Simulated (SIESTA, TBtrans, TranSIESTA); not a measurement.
**Green-function transport: Na chain with CO on top of one atom (relaxed at zero bias, lead layers held)**

Wanted: T(E) and the current-voltage curve of Na chain with CO on top of one atom (relaxed at zero bias, lead layers held). The current runs along the third cell vector; the first and last atoms are layers of the leads.

Main program and level: SIESTA 5.4.2, TranSIESTA 5.4.2 and TBtrans 5.4.2; PBEsol, numerical atomic orbitals (DZP), PseudoDojo norm-conserving files converted to PSML; Green functions with half-infinite leads, in the first sound run; inputs show where later runs differ.

Report form: the programs' logs are mostly left out.

**1. Starting point**

The cell holds 13 atoms: 11 Na, 1 C and 1 O. Its edges and angles: a = 9.000 Å, b = 9.000 Å, c = 36.300 Å, α = 90.0°, β = 90.0°, γ = 90.0°. Regions: left electrode layer, 3 atoms (3 Na); scattering region, 7 atoms (5 Na, 1 C and 1 O); right electrode layer, 3 atoms (3 Na). Vacuum lies along a and b. The structure's axis is c.

**2. Relaxing the channel**

The cell was put together by a script, and a conductance hangs on how the channel binds, so the channel relaxes first, in a cell of fixed length. The input lists the atoms that are held; the electrode layers are among them, since they must match the electrode run.

RELAX.fdf

```
SystemLabel RELAX
NumberOfAtoms 13
NumberOfSpecies 3
%block ChemicalSpeciesLabel
  1 11 Na
  2 6 C
  3 8 O
%endblock ChemicalSpeciesLabel
LatticeConstant 1.0 Ang
%block LatticeVectors
  9.000000 0.000000 0.000000
  0.000000 9.000000 0.000000
  0.000000 0.000000 36.300000
%endblock LatticeVectors
AtomicCoordinatesFormat Ang
%block AtomicCoordinatesAndAtomicSpecies
  4.500000 4.500000 1.650000 1
  4.500000 4.500000 4.950000 1
  4.500000 4.500000 8.250000 1
  4.500000 4.500000 11.550000 1
  4.500000 4.500000 14.850000 1
  4.500000 4.500000 18.150000 1
  6.544200 4.500000 18.150000 2
  7.704200 4.500000 18.150000 3
  4.500000 4.500000 21.450000 1
  4.500000 4.500000 24.750000 1
  4.500000 4.500000 28.050000 1
  4.500000 4.500000 31.350000 1
  4.500000 4.500000 34.650000 1
%endblock AtomicCoordinatesAndAtomicSpecies
XC.Functional GGA
XC.Authors PBEsol
PAO.BasisSize DZP
PAO.EnergyShift 0.01 Ry
PAO.SplitNorm 0.15
Mesh.Cutoff 300 Ry
ElectronicTemperature 800 K
Spin non-polarized
MaxSCFIterations 100
SCF.MustConverge false
SCF.DM.Tolerance 0.0002
SCF.H.Tolerance 0.002 eV
SCF.Mixer.Method Pulay
SCF.Mixer.Weight 0.1
SCF.Mixer.History 10
WriteMullikenPop 1
%block kgrid.MonkhorstPack
  1 0 0 0.0
  0 1 0 0.0
  0 0 3 0.0
%endblock kgrid.MonkhorstPack
MD.TypeOfRun Broyden
MD.Steps 40
MD.MaxForceTol 0.05 eV/Ang
MD.MaxDispl 0.15 Ang
Geometry.Must.Converge false
WriteForces true
WriteMDXmol true
%block Geometry.Constraints
  atom [1 -- 3]
  atom [11 -- 13]
%endblock Geometry.Constraints
```

Run with:

```console
> OMP_NUM_THREADS=1 mpirun -n 4 siesta RELAX.fdf > relax.out
```

The job ended after 2.2 min (4 MPI ranks of Arm Neoverse V2, shared host; peak memory 1.2 GiB).

The steps of the relaxation:

| step | energy less that of the first step (eV) |
| --- | --- |
| 1 | 0.0000 |
| 2 | -0.1148 |
| 3 | -0.1456 |
| 4 | -0.2860 |
| 5 | -0.3154 |
| 6 | -0.3143 |
| 7 | -0.3157 |
| 8 | -0.3240 |
| 9 | -0.3233 |

The atoms that moved most (Å):

```csv
atom,dx,dy,dz,length
Na6,-0.278,0.000,0.000,0.278
O8,0.136,0.000,0.000,0.136
C7,0.134,0.000,0.000,0.134
Na9,0.003,0.000,0.012,0.012
Na5,0.003,0.000,-0.012,0.012
Na10,-0.001,0.000,0.009,0.010
Na4,-0.001,0.000,-0.009,0.010
```

The relaxed structure:

```cif
data_structure
_symmetry_space_group_name_H-M 'P 1'
_symmetry_Int_Tables_number 1
_cell_length_a 9.0000
_cell_length_b 9.0000
_cell_length_c 36.3000
_cell_angle_alpha 90.000
_cell_angle_beta 90.000
_cell_angle_gamma 90.000
_cell_volume 2940.30
loop_
_atom_site_label
_atom_site_type_symbol
_atom_site_fract_x
_atom_site_fract_y
_atom_site_fract_z
_atom_site_occupancy
Na1 Na 0.50000 0.50000 0.04545 1
Na2 Na 0.50000 0.50000 0.13636 1
Na3 Na 0.50000 0.50000 0.22727 1
Na4 Na 0.49984 0.50000 0.31792 1
Na5 Na 0.50028 0.50000 0.40877 1
Na6 Na 0.46906 0.50000 0.50000 1
C7 C 0.74200 0.50000 0.50000 1
O8 O 0.87117 0.50000 0.50000 1
Na9 Na 0.50028 0.50000 0.59123 1
Na10 Na 0.49984 0.50000 0.68208 1
Na11 Na 0.50000 0.50000 0.77273 1
Na12 Na 0.50000 0.50000 0.86364 1
Na13 Na 0.50000 0.50000 0.95455 1
```

Numbers from this step:

```yaml
free_energy: -14250.4529 eV
fermi_energy: -2.693 eV
orbitals: 125
largest_force_component_on_a_free_atom: 0.04399 eV/Å
geometry_steps: 10
```

The path lists 9 of the run's 10 geometries; the energy of the last one is missing from the table. From the first geometry to the last the energy changes by -0.324 eV.

**3. The electrode**

This step: PBEsol, numerical atomic orbitals (DZP), PseudoDojo norm-conserving files converted to PSML; periodic bulk run (SIESTA 5.4.2).

System of this step: principal layer of the lead. The cell holds 3 atoms: 3 Na. Cell: a = 9.000 Å, b = 9.000 Å, c = 9.900 Å, α = 90.0°, β = 90.0°, γ = 90.0°. Vacuum lies along a and b. The structure's axis is c.

First the electrode alone: a periodic run of one principal layer, saved for the self-energies. Its Fermi level is the reference for all that follows.

ELEC.fdf

```
SystemLabel ELEC
NumberOfAtoms 3
NumberOfSpecies 3
%block ChemicalSpeciesLabel
  1 11 Na
  2 6 C
  3 8 O
%endblock ChemicalSpeciesLabel
LatticeConstant 1.0 Ang
%block LatticeVectors
  9.000000 0.000000 0.000000
  0.000000 9.000000 0.000000
  0.000000 0.000000 9.900000
%endblock LatticeVectors
AtomicCoordinatesFormat Ang
%block AtomicCoordinatesAndAtomicSpecies
  4.500000 4.500000 1.650000 1
  4.500000 4.500000 4.950000 1
  4.500000 4.500000 8.250000 1
%endblock AtomicCoordinatesAndAtomicSpecies
XC.Functional GGA
XC.Authors PBEsol
PAO.BasisSize DZP
PAO.EnergyShift 0.01 Ry
PAO.SplitNorm 0.15
Mesh.Cutoff 300 Ry
ElectronicTemperature 300 K
Spin non-polarized
MaxSCFIterations 200
SCF.MustConverge true
SCF.DM.Tolerance 0.0001
SCF.H.Tolerance 0.001 eV
SCF.Mixer.Method Pulay
SCF.Mixer.Weight 0.1
SCF.Mixer.History 10
WriteMullikenPop 1
%block kgrid.MonkhorstPack
  1 0 0 0.0
  0 1 0 0.0
  0 0 32 0.0
%endblock kgrid.MonkhorstPack
Diag.ParallelOverK true
TS.HS.Save true
TS.DE.Save true
```

Run with:

```console
> OMP_NUM_THREADS=1 mpirun -n 4 siesta ELEC.fdf > main.lead.out
```

The job ended after 3.5 s (4 MPI ranks; peak memory 0.8 GiB).

Numbers from this step:

- free energy: -3720.3941 eV
- Fermi energy: -2.701 eV
- orbitals: 27
- largest coupling past the next principal layer: 0 eV

SIESTA lists orbital radii in bohr. The longest on the lead's atoms, 8.83 bohr, is 4.67 Å, so two such orbitals overlap up to 9.34 Å; the nearest atoms of layers two apart are 13.20 Å apart. The projectors of the pseudopotentials let the Hamiltonian reach a little farther than the overlap.

The open system couples each principal layer to its neighbours alone. The stored Hamiltonian has no element past the next layer.

**4. The junction at zero bias**

This step: PBEsol, numerical atomic orbitals (DZP), PseudoDojo norm-conserving files converted to PSML; open system by non-equilibrium Green functions (TranSIESTA 5.4.2).

System of this step: Na chain with CO on top of one atom as built, then relaxed. The cell holds 13 atoms: 11 Na, 1 C and 1 O. Its edges and angles: a = 9.000 Å, b = 9.000 Å, c = 36.300 Å, α = 90.0°, β = 90.0°, γ = 90.0°. Regions: left electrode layer, 3 atoms (3 Na); scattering region, 7 atoms (5 Na, 1 C and 1 O); right electrode layer, 3 atoms (3 Na). Vacuum lies along a and b. The structure's axis is c.

The scattering region is made self-consistent with the leads attached; the density comes from a contour in the complex plane, and the charge is free to flow in or out.

DEV.fdf

```
SystemLabel DEV
NumberOfAtoms 13
NumberOfSpecies 3
%block ChemicalSpeciesLabel
  1 11 Na
  2 6 C
  3 8 O
%endblock ChemicalSpeciesLabel
LatticeConstant 1.0 Ang
%block LatticeVectors
  9.000000 0.000000 0.000000
  0.000000 9.000000 0.000000
  0.000000 0.000000 36.300000
%endblock LatticeVectors
AtomicCoordinatesFormat Ang
%block AtomicCoordinatesAndAtomicSpecies
  4.500000 4.500000 1.650000 1
  4.500000 4.500000 4.950000 1
  4.500000 4.500000 8.250000 1
  4.498566 4.500000 11.540524 1
  4.502559 4.500000 14.838272 1
  4.221551 4.500000 18.150000 1
  6.677973 4.500000 18.150000 2
  7.840528 4.500000 18.150000 3
  4.502559 4.500000 21.461728 1
  4.498566 4.500000 24.759476 1
  4.500000 4.500000 28.050000 1
  4.500000 4.500000 31.350000 1
  4.500000 4.500000 34.650000 1
%endblock AtomicCoordinatesAndAtomicSpecies
XC.Functional GGA
XC.Authors PBEsol
PAO.BasisSize DZP
PAO.EnergyShift 0.01 Ry
PAO.SplitNorm 0.15
Mesh.Cutoff 300 Ry
ElectronicTemperature 300 K
Spin non-polarized
MaxSCFIterations 200
SCF.MustConverge true
SCF.DM.Tolerance 0.002
SCF.H.Tolerance 0.03 eV
TS.SCF.DM.Tolerance 0.0001
TS.SCF.H.Tolerance 2.205e-04 Ry
SCF.Mixer.Method Pulay
SCF.Mixer.Weight 0.1
SCF.Mixer.History 10
WriteMullikenPop 1
%block kgrid.MonkhorstPack
  1 0 0 0.0
  0 1 0 0.0
  0 0 5 0.0
%endblock kgrid.MonkhorstPack
%block TS.Elecs
  Left
  Right
%endblock TS.Elecs
%block TS.Elec.Left
  HS ELEC.TSHS
  DM-init bulk
  chemical-potential Left
  semi-inf-direction -A3
  electrode-position 1
  bulk true
  Eta 0.0001 eV
  Out-of-core true
  tbt.Out-of-core false
%endblock TS.Elec.Left
%block TS.Elec.Right
  HS ELEC.TSHS
  DM-init bulk
  chemical-potential Right
  semi-inf-direction +A3
  electrode-position end -1
  bulk true
  Eta 0.0001 eV
  Out-of-core true
  tbt.Out-of-core false
%endblock TS.Elec.Right
%block TS.ChemPots
  Left
  Right
%endblock TS.ChemPots
%block TS.ChemPot.Left
  mu V/2
  contour.eq
    begin
      C-Left
      T-Left
    end
%endblock TS.ChemPot.Left
%block TS.Contour.C-Left
  part circle
  from -80.0 eV + V/2 to -10 kT + V/2
  points 40
  method g-legendre
%endblock TS.Contour.C-Left
%block TS.Contour.T-Left
  part tail
  from prev to inf
  points 10
  method g-fermi
%endblock TS.Contour.T-Left
%block TS.ChemPot.Right
  mu -V/2
  contour.eq
    begin
      C-Right
      T-Right
    end
%endblock TS.ChemPot.Right
%block TS.Contour.C-Right
  part circle
  from -80.0 eV - V/2 to -10 kT - V/2
  points 40
  method g-legendre
%endblock TS.Contour.C-Right
%block TS.Contour.T-Right
  part tail
  from prev to inf
  points 10
  method g-fermi
%endblock TS.Contour.T-Right
TS.Elecs.Neglect.Principal true
TS.Contours.Eq.Pole 2.5 eV
%block TS.Contours.nEq
  neq
%endblock TS.Contours.nEq
%block TS.Contour.nEq.neq
  part line
  from -|V|/2 - 5 kT to |V|/2 + 5 kT
  delta 0.02 eV
  method mid-rule
%endblock TS.Contour.nEq.neq
SaveElectrostaticPotential true
DM.UseSaveDM true
SolutionMethod transiesta
TS.Voltage 0 eV
TS.SCF.dQ.Converge false
TS.Contours.nEq.Eta 0.005 eV
```

Run with:

```console
> OMP_NUM_THREADS=1 mpirun -n 4 siesta DEV.fdf > main.scf0.out
```

It took 20 s on 4 MPI ranks; peak memory 1.2 GiB.

This step gave:

```yaml
orbitals: 125
excess_charge_of_the_open_region: 0.0135 e
```

The open region is not held to a fixed charge; it ends 0.013 electron over neutrality, which is small.

**5. Transmission at zero bias**

This step: PBEsol, numerical atomic orbitals (DZP), PseudoDojo norm-conserving files converted to PSML; open system by non-equilibrium Green functions (TBtrans 5.4.2).

T(E) comes from the Green function of the saved Hamiltonian with both leads attached, energy by energy.

TBT.fdf

```
TS.Voltage 0 eV
%block TBT.k
  1 0 0 0.0
  0 1 0 0.0
  0 0 1 0.0
%endblock TBT.k
%block TBT.Contour.line
  from -2.0125 eV to 2.0125 eV
  delta 0.025 eV
  method mid-rule
%endblock TBT.Contour.line
TBT.T.Bulk true
TBT.DOS.Gf true
TBT.T.Eig 3
TBT.Elecs.Eta 0.0001 eV
TBT.DOS.A true
TBT.Current.Orb true
%include DEV.fdf
```

Run with:

```console
> OMP_NUM_THREADS=1 mpirun -n 4 tbtrans TBT.fdf > main.tbt0.out
```

It took 0.72 s on 4 MPI ranks; peak memory 0.19 GiB.

This step gave:

- transmission at the Fermi level: 0.1408
- open channels of the lead: 0.9995
- conductance: 0.1392 G₀
- thermopower: 10.78 μV/K

One spin; set to 0 where a lead has no channel. The transmission by energy, zero at the Fermi level:

| energy (eV) | transmission |
| --- | --- |
| -2.000 | 0 |
| -1.900 | 0 |
| -1.800 | 0 |
| -1.700 | 0 |
| -1.600 | 0 |
| -1.500 | 0 |
| -1.400 | 0 |
| -1.300 | 0 |
| -1.200 | 0 |
| -1.100 | 0 |
| -1.000 | 0 |
| -0.900 | 0 |
| -0.800 | 0.0144 |
| -0.700 | 0.0320 |
| -0.600 | 0.0535 |
| -0.500 | 0.0796 |
| -0.400 | 0.108 |
| -0.300 | 0.134 |
| -0.200 | 0.152 |
| -0.125 | 0.155 |
| -0.100 | 0.154 |
| 0.000 | 0.141 |
| 0.100 | 0.114 |
| 0.200 | 0.0785 |
| 0.300 | 0.0430 |
| 0.400 | 0.0146 |
| 0.500 | 5.1e-4 |
| 0.600 | 0.00721 |
| 0.700 | 0.0392 |
| 0.800 | 0.0967 |
| 0.900 | 0.174 |
| 1.000 | 0.262 |
| 1.100 | 0.348 |
| 1.200 | 0.425 |
| 1.300 | 0.487 |
| 1.400 | 0.536 |
| 1.500 | 0.573 |
| 1.600 | 0.602 |
| 1.700 | 0.630 |
| 1.800 | 0.767 |
| 1.900 | 0.986 |
| 2.000 | 1.06 |

Mulliken DOS an atom, one spin over height of the atomic layer and energy from the Fermi level.

log10 of the mean of each cell in states/eV; the least values stand at a floor. Values, 12 rows by 5 columns:
```
 0.1 -0.1 -0.8 -0.1  0.1
-0.7 -0.7 -0.9 -0.7 -0.7
-0.9 -0.6 -0.7 -0.6 -0.9
-0.8 -0.6 -0.6 -0.6 -0.8
-0.6 -0.7 -0.5 -0.7 -0.6
-0.5 -0.6 -0.6 -0.6 -0.5
-0.9 -0.3 -0.6 -0.3 -0.9
-0.4 -0.1 -0.8 -0.1 -0.4
-0.2 -0.4 -1.3 -0.4 -0.2
-4.1 -5.1 -5.7 -5.1 -4.1
-4.2 -5.4 -5.7 -5.4 -4.2
-4.2 -5.4 -5.7 -5.4 -4.2
```
Columns: height of the atomic layer (Å) from 11.5 to 24.8; rows upwards: energy from the Fermi level (eV) from -2 to 2.

One spin. Table of open channels of the lead by energy, zero at the Fermi level:

```csv
energy (eV),open channels of the lead
-0.900,3.0e-6
-0.800,0.999
-0.700,0.999
-0.600,0.999
-0.500,0.999
-0.400,0.999
-0.300,0.999
-0.200,0.999
-0.100,0.999
0.000,1.000
0.100,1.000
0.200,1.000
0.300,1.000
0.400,1.000
0.500,1.000
0.600,1.000
0.700,1.000
0.800,1.000
0.900,1.000
1.000,1.000
1.100,1.000
1.200,1.000
1.300,1.000
1.400,1.000
1.500,1.000
1.600,1.000
1.700,1.000
1.800,2.98
1.900,3.00
2.000,3.00
```

One spin; device region. Density of states, device against energy, zero at the Fermi level; read off at these points:

| energy (eV) | density of states, device (states/eV) |
| --- | --- |
| -1.00 | 2.7e-4 |
| -0.80 | 3.75 |
| -0.75 | 3.84 |
| -0.60 | 3.21 |
| -0.40 | 2.31 |
| -0.20 | 1.89 |
| 0.00 | 1.86 |
| 0.20 | 1.91 |
| 0.40 | 1.87 |
| 0.60 | 1.74 |
| 0.80 | 1.56 |
| 1.00 | 1.42 |
| 1.20 | 1.30 |
| 1.40 | 1.22 |
| 1.60 | 1.18 |
| 1.80 | 2.99 |
| 2.00 | 7.09 |

Table of eigenchannel transmission by energy, zero at the Fermi level:

```
energy (eV)  channel 1  channel 2  channel 3
     -0.900     2.0e-9    4.4e-11          0
     -0.800     0.0144    5.8e-11          0
     -0.700     0.0320    5.8e-11          0
     -0.600     0.0535    5.8e-11          0
     -0.500     0.0796    5.8e-11          0
     -0.400      0.108    5.7e-11          0
     -0.300      0.134    5.7e-11          0
     -0.200      0.152    5.7e-11          0
     -0.100      0.154    5.7e-11          0
      0.000      0.141    5.7e-11          0
      0.100      0.114    5.8e-11          0
      0.200     0.0785    6.0e-11          0
      0.300     0.0430    6.5e-11          0
      0.400     0.0146    8.0e-11          0
      0.500     5.1e-4    3.5e-10    2.1e-14
      0.600    0.00721    1.3e-11    7.6e-14
      0.700     0.0392    2.7e-11    1.3e-14
      0.800     0.0967    3.2e-11          0
      0.900      0.174    3.4e-11          0
      1.000      0.262    3.5e-11    1.2e-14
      1.100      0.348    3.5e-11    2.1e-14
      1.200      0.425    3.5e-11    4.8e-14
      1.300      0.487    3.5e-11    1.4e-13
      1.400      0.536    3.4e-11    5.0e-13
      1.500      0.573    3.4e-11    2.4e-12
      1.600      0.602    3.4e-11    1.8e-11
      1.700      0.630    2.9e-10    3.5e-11
      1.800      0.762    0.00466     3.9e-5
      1.900      0.904     0.0763    0.00625
      2.000      0.919      0.106     0.0295
```

The conductance is 0.139 G0. At the Fermi level one eigenchannel carries it, with T = 0.14. The thermopower is positive, since T(E) falls through the Fermi level. By hand: With G0 = 2e²/h = 77.48 µS, G = 0.139 × 77.48 µS = 10.8 µS, a resistance of 92.7 kΩ. Mott's formula S = −(π²k²T/3e) d ln T/dE has the factor 7.33 µV/K × eV at 300 K; T(−0.05 eV) = 0.1495 and T(+0.05 eV) = 0.1286 give a slope of -1.51 per eV and S ≈ 11.1 µV/K, against 10.8 from the full integral. The shot noise follows from the channels: F = ΣT(1 − T)/ΣT = 0.121 / 0.141 = 0.86.

**6. Self-consistent junction under bias, bias 0.2 V**

This step: PBEsol, numerical atomic orbitals (DZP), PseudoDojo norm-conserving files converted to PSML; open system by non-equilibrium Green functions (TranSIESTA 5.4.2).

The lower lead's level is set to +0.1 eV and the upper one's to -0.1 eV. The run starts from the density of the voltage before, since a large jump in bias often fails to converge.

Changes to DEV.fdf since step 4:

```diff
@@ -38,3 +38,3 @@
 Spin non-polarized
-MaxSCFIterations 200
+MaxSCFIterations 120
 SCF.MustConverge true
@@ -43,6 +43,6 @@
 TS.SCF.DM.Tolerance 0.0001
-TS.SCF.H.Tolerance 2.205e-04 Ry
+TS.SCF.H.Tolerance 3.675e-04 Ry
 SCF.Mixer.Method Pulay
 SCF.Mixer.Weight 0.1
-SCF.Mixer.History 10
+SCF.Mixer.History 4
 WriteMullikenPop 1
@@ -137,3 +137,3 @@
 SolutionMethod transiesta
-TS.Voltage 0 eV
+TS.Voltage 0.2 eV
 TS.SCF.dQ.Converge false
```

Run with:

```console
> OMP_NUM_THREADS=1 mpirun -n 4 siesta DEV.fdf > main.scf0.2.out
```

Run time: 18 s. Hardware: 4 MPI ranks; peak memory 1.2 GiB.

This step gave:

```
excess charge of the open region : 0.0133 e
```

Electrostatic, mean over the points within 1.5 Å of the atoms' projections. The potential energy less that at 0 V, bias 0.2 V by z:

```
z (Å)  potential energy less that at 0 V, bias 0.2 V (eV)
    0                                              0.1000
    2                                               0.100
    4                                               0.100
    6                                               0.101
    8                                               0.102
   10                                               0.110
   12                                              0.0734
   14                                              0.0506
   16                                              0.0999
   18                                              0.0128
   20                                             -0.0990
   22                                             -0.0612
   24                                             -0.0629
   26                                              -0.107
   28                                              -0.105
   30                                              -0.102
   32                                              -0.101
   34                                              -0.101
   36                                              -0.101
```

The open region is not held to a fixed charge; it ends 0.013 electron over neutrality, which is small.

**7. Transmission and current under bias, bias 0.2 V**

This step: PBEsol, numerical atomic orbitals (DZP), PseudoDojo norm-conserving files converted to PSML; open system by non-equilibrium Green functions (TBtrans 5.4.2).

The transmission is formed anew from the Hamiltonian under bias, and the current is its integral weighted by the difference of the leads' Fermi functions.

Changes to TBT.fdf since step 5:

```diff
@@ -1,2 +1,2 @@
-TS.Voltage 0 eV
+TS.Voltage 0.2 eV
 %block TBT.k
```

Run with:

```console
> OMP_NUM_THREADS=1 mpirun -n 4 tbtrans TBT.fdf > main.tbt0.2.out
```

It took 0.73 s on 4 MPI ranks; peak memory 0.19 GiB.

This step gave:

- transmission at the Fermi level: 0.1476
- current: 2.23e-6 A, both spins

One spin; bias 0.2 V; set to 0 where a lead has no channel. The transmission by energy, zero at the mean Fermi level:

| energy (eV) | transmission |
| --- | --- |
| -2.000 | 0 |
| -1.800 | 0 |
| -1.600 | 0 |
| -1.400 | 0 |
| -1.200 | 0 |
| -1.000 | 0 |
| -0.800 | 0 |
| -0.600 | 0.0578 |
| -0.400 | 0.111 |
| -0.200 | 0.154 |
| -0.125 | 0.159 |
| 0.000 | 0.148 |
| 0.200 | 0.0885 |
| 0.400 | 0.0206 |
| 0.600 | 0.00362 |
| 0.800 | 0.0829 |
| 1.000 | 0.243 |
| 1.200 | 0.408 |
| 1.400 | 0.523 |
| 1.600 | 0.591 |
| 1.800 | 0.788 |
| 2.000 | 1.03 |

The current is 2.23 μA for both spins, so I/V is 0.144 G0. TBtrans prints one spin, half of that. By hand: Landauer's sum over the window from -0.1 to 0.1 eV: T at five even points is 0.158, 0.155, 0.148, 0.137, 0.123, Simpson's rule gives a mean of 0.145, and I ≈ 77.48 µS × 0.145 × 0.2 V = 2.25 μA, with sharp Fermi edges.

[end of part 1 of 2]

[Logs are printed without paths, hosts, clocks, repeated set-up lines and the standing remarks that a program may print on its own settings, such as how far it seeks lower states.]

[Hosts, paths, dates, database ids (printed as entryN), source tags and the programs' standing remarks are cut or masked in the printed files.]
